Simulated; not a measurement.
## Changed inputs in constrained RPA: BaFeO3 (cubic perovskite) (Pm-3m)

What does U in BaFeO3 (cubic perovskite) (Pm-3m) depend on besides the window?

Method: constrained RPA on LDA, plane waves, PAW.

### Step 1. The starting structure

The structure is cubic, space group Pm-3m (No. 221). The conventional cell has a = 3.794 Å, b = 3.794 Å, c = 3.794 Å, α = 90.00°, β = 90.00°, γ = 90.00°. Nearest to Ba lie 12 O at 2.68 Å. Nearest to Fe lie 6 O at 1.90 Å. Nearest to O lie 2 Fe at 1.90 Å and 4 Ba at 2.68 Å. Farther neighbours and most contacts between anions are not listed.

The structure was relaxed with LDA. The structure type comes from a generator and need not be one that this composition takes. The structure was generated from a model, not taken from a measurement. The runs that relaxed it are not among those shown. The program's search for lower electronic states was switched off, so nothing shows that the state found is the lowest. Spin-orbit coupling is left out unless a step names it. The default PAW set here is soft_2. Its files were made with PBE.

### Step 2. Base: Fe d + anion p, bands v11 to c3, 4×4×4 mesh, medium accuracy

Constrained RPA screens the interaction with every transition except those inside the target bands, which a later many-body model would treat itself.

File input.yaml:

```yaml
crystal:
  lattice:
    - [0.0, -3.7943893, 0.0]
    - [0.0, 0.0, 3.7943893]
    - [-3.7943893, 0.0, 0.0]
  atoms:
    - { symbol: Ba, position: [0.0, 0.0, 0.0] }
    - { symbol: Fe, position: [0.5, 0.5, 0.5] }
    - { symbol: O, position: [0.5, 0.5, 0.0] }
    - { symbol: O, position: [0.5, 0.0, 0.5] }
    - { symbol: O, position: [0.0, 0.5, 0.5] }
kpoints:
  mp_grid: { grid: [6, 6, 6] }
hamiltonian:
  xc: lda
scf:
  occupations: { method: gaussian, width: 0.08 }
  n_extra_bands: 19
  max_iter: 150
  lower_state_search: "off"
output:
  crpa:
    kmesh: [4, 4, 4]
    target_bands: [v11, c3]
    projections: [{ species: Fe, l: d, shell: 3 }, { species: O, l: p, shell: 2 }]
  local_orbitals:
    kmesh: [8, 8, 8]
    orbitals: [{ species: Fe, l: d, shell: 3 }, { species: O, l: p, shell: 2 }]
    window: { bands: [v11, c3] }
    seedname: lo
```

Launch:

```sh
$ dft run input.yaml --threads 4 --pin off --max-ram 9216MiB --backend cpu --events-out ev --progress --plain --runs-dir out
```

Numbers of over 12 decimals in the logs are rounded to 6 here.

Log:

```text
scf.n_extra_bands = 19 over 22 filled bands (N_el = 44.0): the run solves 41 bands
Engine: dft, aarch64-unknown-linux-gnu
Pseudopotentials: kind: paw
Pseudopotential: Ba, paw, valence charge 10, recommended cutoff 420 eV (normal), Ba.paw
Pseudopotential: Fe, paw, valence charge 16, recommended cutoff 420 eV (normal), Fe.paw
Pseudopotential: O, paw, valence charge 6, recommended cutoff 420 eV (normal), O.paw
Functional definition: SPW92
  exchange = slater_x
  correlation = pw_c
Crystal: 5 atoms, lattice volume = 54.629 Å³
Basis set: ecut = 420 eV, 1045 PW (Γ)
Bands: 41, of which v1, the nominal top of the filled ones, is band 22 counted from 1 (21 counted from 0)
Symmetry: 48 space group operations
Space group: Pm-3m (ITA 221), of the structure as read, at distance tolerance 3.8e-5 Å
k-points: 20 of 216
Non-local potential: Ba, projectors of the file, l = 0: 3, l = 1: 2, l = 2: 2, l = 3: 2
Non-local potential: Fe, projectors of the file, l = 0: 3, l = 1: 2, l = 2: 3, l = 3: 1
Non-local potential: O, projectors of the file, l = 0: 2, l = 1: 2, l = 2: 1
PAW form: soft (Blöchl's): semilocal exchange-correlation on the pseudo side does not see the compensation charge
PAW frozen core: Ba, regenerated for the run's functional, and the local potential with it (the file was generated under x = pbe(κ = 0.804, μ = 0.219515), c = pbe(β = 0.066725))
PAW frozen core: Fe, regenerated for the run's functional, and the local potential with it (the file was generated under x = pbe(κ = 0.804, μ = 0.219515), c = pbe(β = 0.066725))
PAW frozen core: O, regenerated for the run's functional, and the local potential with it (the file was generated under x = pbe(κ = 0.804, μ = 0.219515), c = pbe(β = 0.066725))
PAW one-centre angular grid: Ba, 194 points (default); XC on 64 Gauss nodes
PAW one-centre angular grid: Fe, 590 points (default); XC on 64 Gauss nodes
PAW one-centre angular grid: O, 110 points (default); XC on 64 Gauss nodes
Initial density: superposition of atomic densities (neutral atoms: chi_scale 0, normalization atom), corrected by the library's trained network
Initial wavefunctions: pseudopotential atomic-orbital guess
Functional: x = slater, c = lda
SCF iter   1: F=—  HF=-11867.362705 eV  |F-HF|=—  |Δ(HF+E_count)|=         —  Δρ=2.05e-2  dr2=1.89e-1  ethr=1.77e-3  ⟨swp⟩=6.7  Hψ=4172  notcnv=0  defer=141
preconditioner: auto → Kerker (q_TF=auto, 2.632 Å⁻¹)  [metal: Δε(μ)=0.020 eV  Ē_g=17.485 eV  σ=0.080 eV  W_gap=0.14  n_scr=18 (ndim 8)  ℏωp=30.1 eV  f_vac=0.000  D(μ)=8.70/eV (n_scr^D=146)]
SCF iter   2: F=—  HF=-11867.324202 eV  |F-HF|=—  |Δ(HF+E_count)|=   3.85e-2  Δρ=1.08e-2  dr2=6.16e-2  ethr=4.31e-4  ⟨swp⟩=2.0  Hψ=1190  notcnv=0  defer=235
[...]
--- Per-component energies (eV) ---
  E_band       = -217.997580
  E_kinetic    = 1046.559017
  E_local      = -3941.583368  (includes V_loc(G=0)·N_el)
  E_nonlocal   = 428.270916
  E_hartree    = 1628.586975
  E_xc         = -505.327554
  E_vxc        = -572.055178  (∫ρ·V_xc dr)
  E_paw        = -6798.259983  (= ΣΔE_a)
  E_vpaw       = -436.357888  (= ΣTr[D̂ρ^β])
  E_aug_tail   = 0.008609  (compensation charges beyond the density's cutoff)
  E_ewald      = -3726.512596
  E_core_change = 0.974816  (= ΣΔE_core)
  E_smearing   = -0.027299  (= −TS)
  E_closure    = -0.000000  (closes the sum)
  Σ components = -11867.310467   (vs F -11867.310467, Δ=0.00e0)
--- Band table (eV; the first three rows and the last of 20) ---
  k-point 0: bands = [... 18 lower, 10.9897, 10.9897, 11.8734, 11.8734, 11.8734, 12.3439, 12.3439, 17.3529, ... 15 higher]
  k-point 1: bands = [... 18 lower, 11.0357, 11.2407, 11.2407, 12.1186, 12.1186, 12.3484, 13.3304, 17.9236, ... 15 higher]
  k-point 2: bands = [... 18 lower, 10.9949, 10.9949, 11.0246, 12.3539, 12.7308, 12.7308, 14.2771, 19.1128, ... 15 higher]
  k-point 19: bands = [... 18 lower, 11.8209, 11.8209, 13.5349, 13.5349, 13.5349, 16.6391, 16.6391, 19.6055, ... 15 higher]
--- cRPA (band scheme, projected local orbitals): target bands 12..25 (1-based), 14 Wannier function(s), 4×4×4 mesh, 50 bands' worth read of 55 solved, ecut_chi 136.0 eV, v(q+G=0) probe_charge, pair densities all_electron ---
  bands read: the sum over 50 bands ends inside a degenerate multiplet in 8 slots, whose members it reads at an even weight; the widest, k=42: bands 49 to 51 (counted from 1) at 2/3 each
  χ-basis size per q: N_G = 184..208
  window electrons = 22.0000, filled by tetrahedron_uncorrected; constrained ε̄⁻¹(q = 0, 0) head = 0.314267; min gauge Gram eig = 0.7488
  Kanamori averages over each shell's own Wannier functions (sites counted from 0, functions from 1):
  Each shell's averages of U are screened by what lies outside the whole window alone: parameters of one model of all the shells.
    Site 1, 3D, 5 of 5 d orbitals (Wannier functions 1, 2, 3, 4, 5; wannier90's mr 1, 2, 3, 4, 5):
      screened: U = 10.4905 eV, U' = 9.0505 eV, J = 0.7234 eV
      screened, to within: U = 3.9e-2 eV, U' = 3.9e-2 eV, J = 1.5e-3 eV
      bare: V = 24.3932 eV, V' = 22.6531 eV, J = 0.8592 eV
    Site 2, 2P, 3 of 3 p orbitals (Wannier functions 6, 7, 8; wannier90's mr 1, 2, 3):
      screened: U = 7.0277 eV, U' = 5.6562 eV, J = 0.6810 eV
      screened, to within: U = 1.4e-2 eV, U' = 1.3e-2 eV, J = 1.5e-3 eV
      bare: V = 18.3518 eV, V' = 16.5966 eV, J = 0.8698 eV
    Site 3, 2P, 3 of 3 p orbitals (Wannier functions 9, 10, 11; wannier90's mr 1, 2, 3):
      screened: U = 7.0277 eV, U' = 5.6562 eV, J = 0.6810 eV
      screened, to within: U = 1.4e-2 eV, U' = 1.3e-2 eV, J = 1.5e-3 eV
      bare: V = 18.3518 eV, V' = 16.5966 eV, J = 0.8698 eV
    Site 4, 2P, 3 of 3 p orbitals (Wannier functions 12, 13, 14; wannier90's mr 1, 2, 3):
      screened: U = 7.0277 eV, U' = 5.6562 eV, J = 0.6810 eV
      screened, to within: U = 1.4e-2 eV, U' = 1.3e-2 eV, J = 1.5e-3 eV
      bare: V = 18.3518 eV, V' = 16.5966 eV, J = 0.8698 eV
  Hermiticity witness max|P − P†| over intra, direct and exchange elements: 7.11e-15 eV (screened), 8.88e-16 eV (bare)
  Reality witness max|Im| over intra, direct and exchange elements: 3.67e-8 eV (screened), 1.12e-8 eV (bare)
[key lines of the parts left out:]
SCF converged after 7 iterations
Free energy (F): -11867.310467 eV
Fermi energy:    12.819420 eV
```

Wall time 3.3 min (4 threads of Arm Neoverse V2, shared host); peak memory 0.73 GiB.

Numbers from this step:

```
U                                                 : 10.49 eV
U prime (inter-orbital)                           : 9.050 eV
J                                                 : 0.7234 eV
bare V                                            : 24.39 eV
bare J                                            : 0.8592 eV
stated bound on U                                 : 0.03891 eV
U over bare V                                     : 0.4301
electrons in the window                           : 22.00
head of the constrained inverse dielectric matrix : 0.3143
least eigenvalue of the projection's overlap      : 0.7488
target functions                                  : 14
bands in the sums                                 : 50
r.m.s. miss of the model bands                    : 1.97e-4 eV
width of the target bands                         : 11.19 eV
weight of the projected orbitals in the window    : 0.9313
```

On the Fe d shell, screening brings the on-site interaction from 24.4 eV down to U = 10.49 eV.

### Step 3. Changed: 2×2×2 mesh

input.yaml, the sections that differ from step 2:

```yaml
output:
  crpa:
    kmesh: [2, 2, 2]
    target_bands: [v11, c3]
    projections: [{ species: Fe, l: d, shell: 3 }, { species: O, l: p, shell: 2 }]
# crystal, kpoints, hamiltonian, scf: as in step 2
```

Log:

```text
[...]
Crystal: 5 atoms, lattice volume = 54.629 Å³
Basis set: ecut = 420 eV, 1045 PW (Γ)
Bands: 41, of which v1, the nominal top of the filled ones, is band 22 counted from 1 (21 counted from 0)
Symmetry: 48 space group operations
[...]
k-points: 20 of 216
[...]
SCF iter   1: F=—  HF=-11867.362705 eV  |F-HF|=—  |Δ(HF+E_count)|=         —  Δρ=2.05e-2  dr2=1.89e-1  ethr=1.77e-3  ⟨swp⟩=6.7  Hψ=4172  notcnv=0  defer=141
[...]
SCF iter   7: F=-11867.310467 eV  HF=-11867.310467 eV  |F-HF|=6.45e-9  |Δ(HF+E_count)|=   4.70e-7  Δρ=1.09e-5  dr2=3.81e-8  ethr=2.27e-10  ⟨swp⟩=9.8  Hψ=4176  notcnv=0
SCF 1 converged in 7 iterations: F = -11867.310467 eV  dr2 = 3.81e-8
[...]
NSCF: frozen V_eff on 4 k-points
[...]
cRPA screening: q 1/8
cRPA screening: q 2/8
cRPA screening: q 5/8 (q-point 4)
cRPA screening: q 8/8
SCF converged after 7 iterations
Free energy (F): -11867.310467 eV
[...]
χ-basis size per q: N_G = 192..208
[...]
screened: U = 10.5776 eV, U' = 9.1288 eV, J = 0.7257 eV
      screened, to within: U = 2.0e-2 eV, U' = 2.0e-2 eV, J = 1.4e-3 eV
      bare: V = 24.5228 eV, V' = 22.7782 eV, J = 0.8620 eV
    Site 2, 2P, 3 of 3 p orbitals (Wannier functions 6, 7, 8; wannier90's mr 1, 2, 3):
      screened: U = 7.0627 eV, U' = 5.6735 eV, J = 0.6890 eV
      screened, to within: U = 9.9e-3 eV, U' = 9.9e-3 eV, J = 1.3e-3 eV
      bare: V = 18.6764 eV, V' = 16.9006 eV, J = 0.8781 eV
    Site 3, 2P, 3 of 3 p orbitals (Wannier functions 9, 10, 11; wannier90's mr 1, 2, 3):
      screened: U = 7.0627 eV, U' = 5.6735 eV, J = 0.6890 eV
      screened, to within: U = 9.9e-3 eV, U' = 9.9e-3 eV, J = 1.3e-3 eV
      bare: V = 18.6764 eV, V' = 16.9006 eV, J = 0.8781 eV
    Site 4, 2P, 3 of 3 p orbitals (Wannier functions 12, 13, 14; wannier90's mr 1, 2, 3):
      screened: U = 7.0627 eV, U' = 5.6735 eV, J = 0.6890 eV
      screened, to within: U = 9.9e-3 eV, U' = 9.9e-3 eV, J = 1.3e-3 eV
      bare: V = 18.6764 eV, V' = 16.9006 eV, J = 0.8781 eV
[...]
[key lines of the parts left out:]
Fermi energy:    12.819420 eV
```

Run time: 17 s. Hardware: 4 threads; peak memory 0.59 GiB.

Numbers from this step:

| Property | Result |
| --- | --- |
| U | 10.58 eV |
| U prime (inter-orbital) | 9.129 eV |
| J | 0.7257 eV |
| bare V | 24.52 eV |
| bare J | 0.8620 eV |
| stated bound on U | 0.01916 eV |
| U over bare V | 0.4313 |
| electrons in the window | 22.00 |
| head of the constrained inverse dielectric matrix | 0.2998 |
| least eigenvalue of the projection's overlap | 0.7488 |
| target functions | 14 |
| bands in the sums | 50 |
| width of the target bands | 11.19 eV |
| weight of the projected orbitals in the window | 0.9313 |

On the Fe d shell, screening brings the on-site interaction from 24.5 eV down to U = 10.58 eV.

### Step 4. Changed: sums over states

Changes to input.yaml since step 3:

```diff
@@ -22,4 +22,7 @@
   crpa:
-    kmesh: [2, 2, 2]
+    kmesh: [4, 4, 4]
     target_bands: [v11, c3]
     projections: [{ species: Fe, l: d, shell: 3 }, { species: O, l: p, shell: 2 }]
+    accuracy: sum_over_states
+    n_empty_bands: 22
+    ecut_chi: 250
```

Log:

```text
[...]
Crystal: 5 atoms, lattice volume = 54.629 Å³
Basis set: ecut = 420 eV, 1045 PW (Γ)
Bands: 41, of which v1, the nominal top of the filled ones, is band 22 counted from 1 (21 counted from 0)
Symmetry: 48 space group operations
[...]
k-points: 20 of 216
[...]
screened: U = 7.7477 eV, U' = 6.1302 eV, J = 0.8009 eV
      bare: V = 18.3518 eV, V' = 16.5966 eV, J = 0.8698 eV
    Site 3, 2P, 3 of 3 p orbitals (Wannier functions 9, 10, 11; wannier90's mr 1, 2, 3):
      screened: U = 7.7477 eV, U' = 6.1302 eV, J = 0.8009 eV
      bare: V = 18.3518 eV, V' = 16.5966 eV, J = 0.8698 eV
    Site 4, 2P, 3 of 3 p orbitals (Wannier functions 12, 13, 14; wannier90's mr 1, 2, 3):
      screened: U = 7.7477 eV, U' = 6.1302 eV, J = 0.8009 eV
      bare: V = 18.3518 eV, V' = 16.5966 eV, J = 0.8698 eV
[...]
[key lines of the parts left out:]
SCF converged after 7 iterations
Free energy (F): -11867.310467 eV
Fermi energy:    12.819420 eV
```

It took 21 s on 4 threads; peak memory 0.65 GiB.

This variant gives U = 12.99 eV against 10.49 eV. It is a finite sum over empty states with no bound on its error and stays out of the table below.

### Step 5. Changed: accuracy high

Changes to input.yaml since step 4:

```diff
@@ -25,4 +25,2 @@
     projections: [{ species: Fe, l: d, shell: 3 }, { species: O, l: p, shell: 2 }]
-    accuracy: sum_over_states
-    n_empty_bands: 22
-    ecut_chi: 250
+    accuracy: high
```

Log:

```text
[...]
Crystal: 5 atoms, lattice volume = 54.629 Å³
Basis set: ecut = 420 eV, 1045 PW (Γ)
Bands: 41, of which v1, the nominal top of the filled ones, is band 22 counted from 1 (21 counted from 0)
Symmetry: 48 space group operations
[...]
k-points: 20 of 216
[...]
screened: U = 7.0313 eV, U' = 5.6590 eV, J = 0.6813 eV
      screened, to within: U = 7.1e-4 eV, U' = 7.1e-4 eV, J = 9.5e-5 eV
      bare: V = 18.3518 eV, V' = 16.5966 eV, J = 0.8698 eV
    Site 4, 2P, 3 of 3 p orbitals (Wannier functions 12, 13, 14; wannier90's mr 1, 2, 3):
      screened: U = 7.0313 eV, U' = 5.6590 eV, J = 0.6813 eV
      screened, to within: U = 7.1e-4 eV, U' = 7.1e-4 eV, J = 9.5e-5 eV
      bare: V = 18.3518 eV, V' = 16.5966 eV, J = 0.8698 eV
[...]
[key lines of the parts left out:]
SCF converged after 7 iterations
Free energy (F): -11867.310467 eV
Fermi energy:    12.819420 eV
```

It took 6.2 min on 4 threads; peak memory 0.81 GiB; 24 min of CPU time.

This step gave:

```
U                                                 : 10.50 eV
U prime (inter-orbital)                           : 9.063 eV
J                                                 : 0.7237 eV
bare V                                            : 24.39 eV
bare J                                            : 0.8592 eV
stated bound on U                                 : 0.001673 eV
U over bare V                                     : 0.4306
electrons in the window                           : 22.00
head of the constrained inverse dielectric matrix : 0.3143
least eigenvalue of the projection's overlap      : 0.7488
target functions                                  : 14
bands in the sums                                 : 50
width of the target bands                         : 11.19 eV
weight of the projected orbitals in the window    : 0.9313
```

On the Fe d shell, screening brings the on-site interaction from 24.4 eV down to U = 10.50 eV.

[end of part 1 of 2]

[Paths, hosts, dates, memory and timing lines, banners, echoed tables and standing remarks are left out of the program output.]

[Logs are printed without paths, hosts, clocks, repeated set-up lines and the standing remarks that a program may print on its own settings, such as how far it seeks lower states.]

[Runs of the session that timed out or met a known fault of the program may be left out.]

[Hosts, paths, dates, database ids (printed as entryN), source tags and the programs' standing remarks are cut or masked in the printed files.]
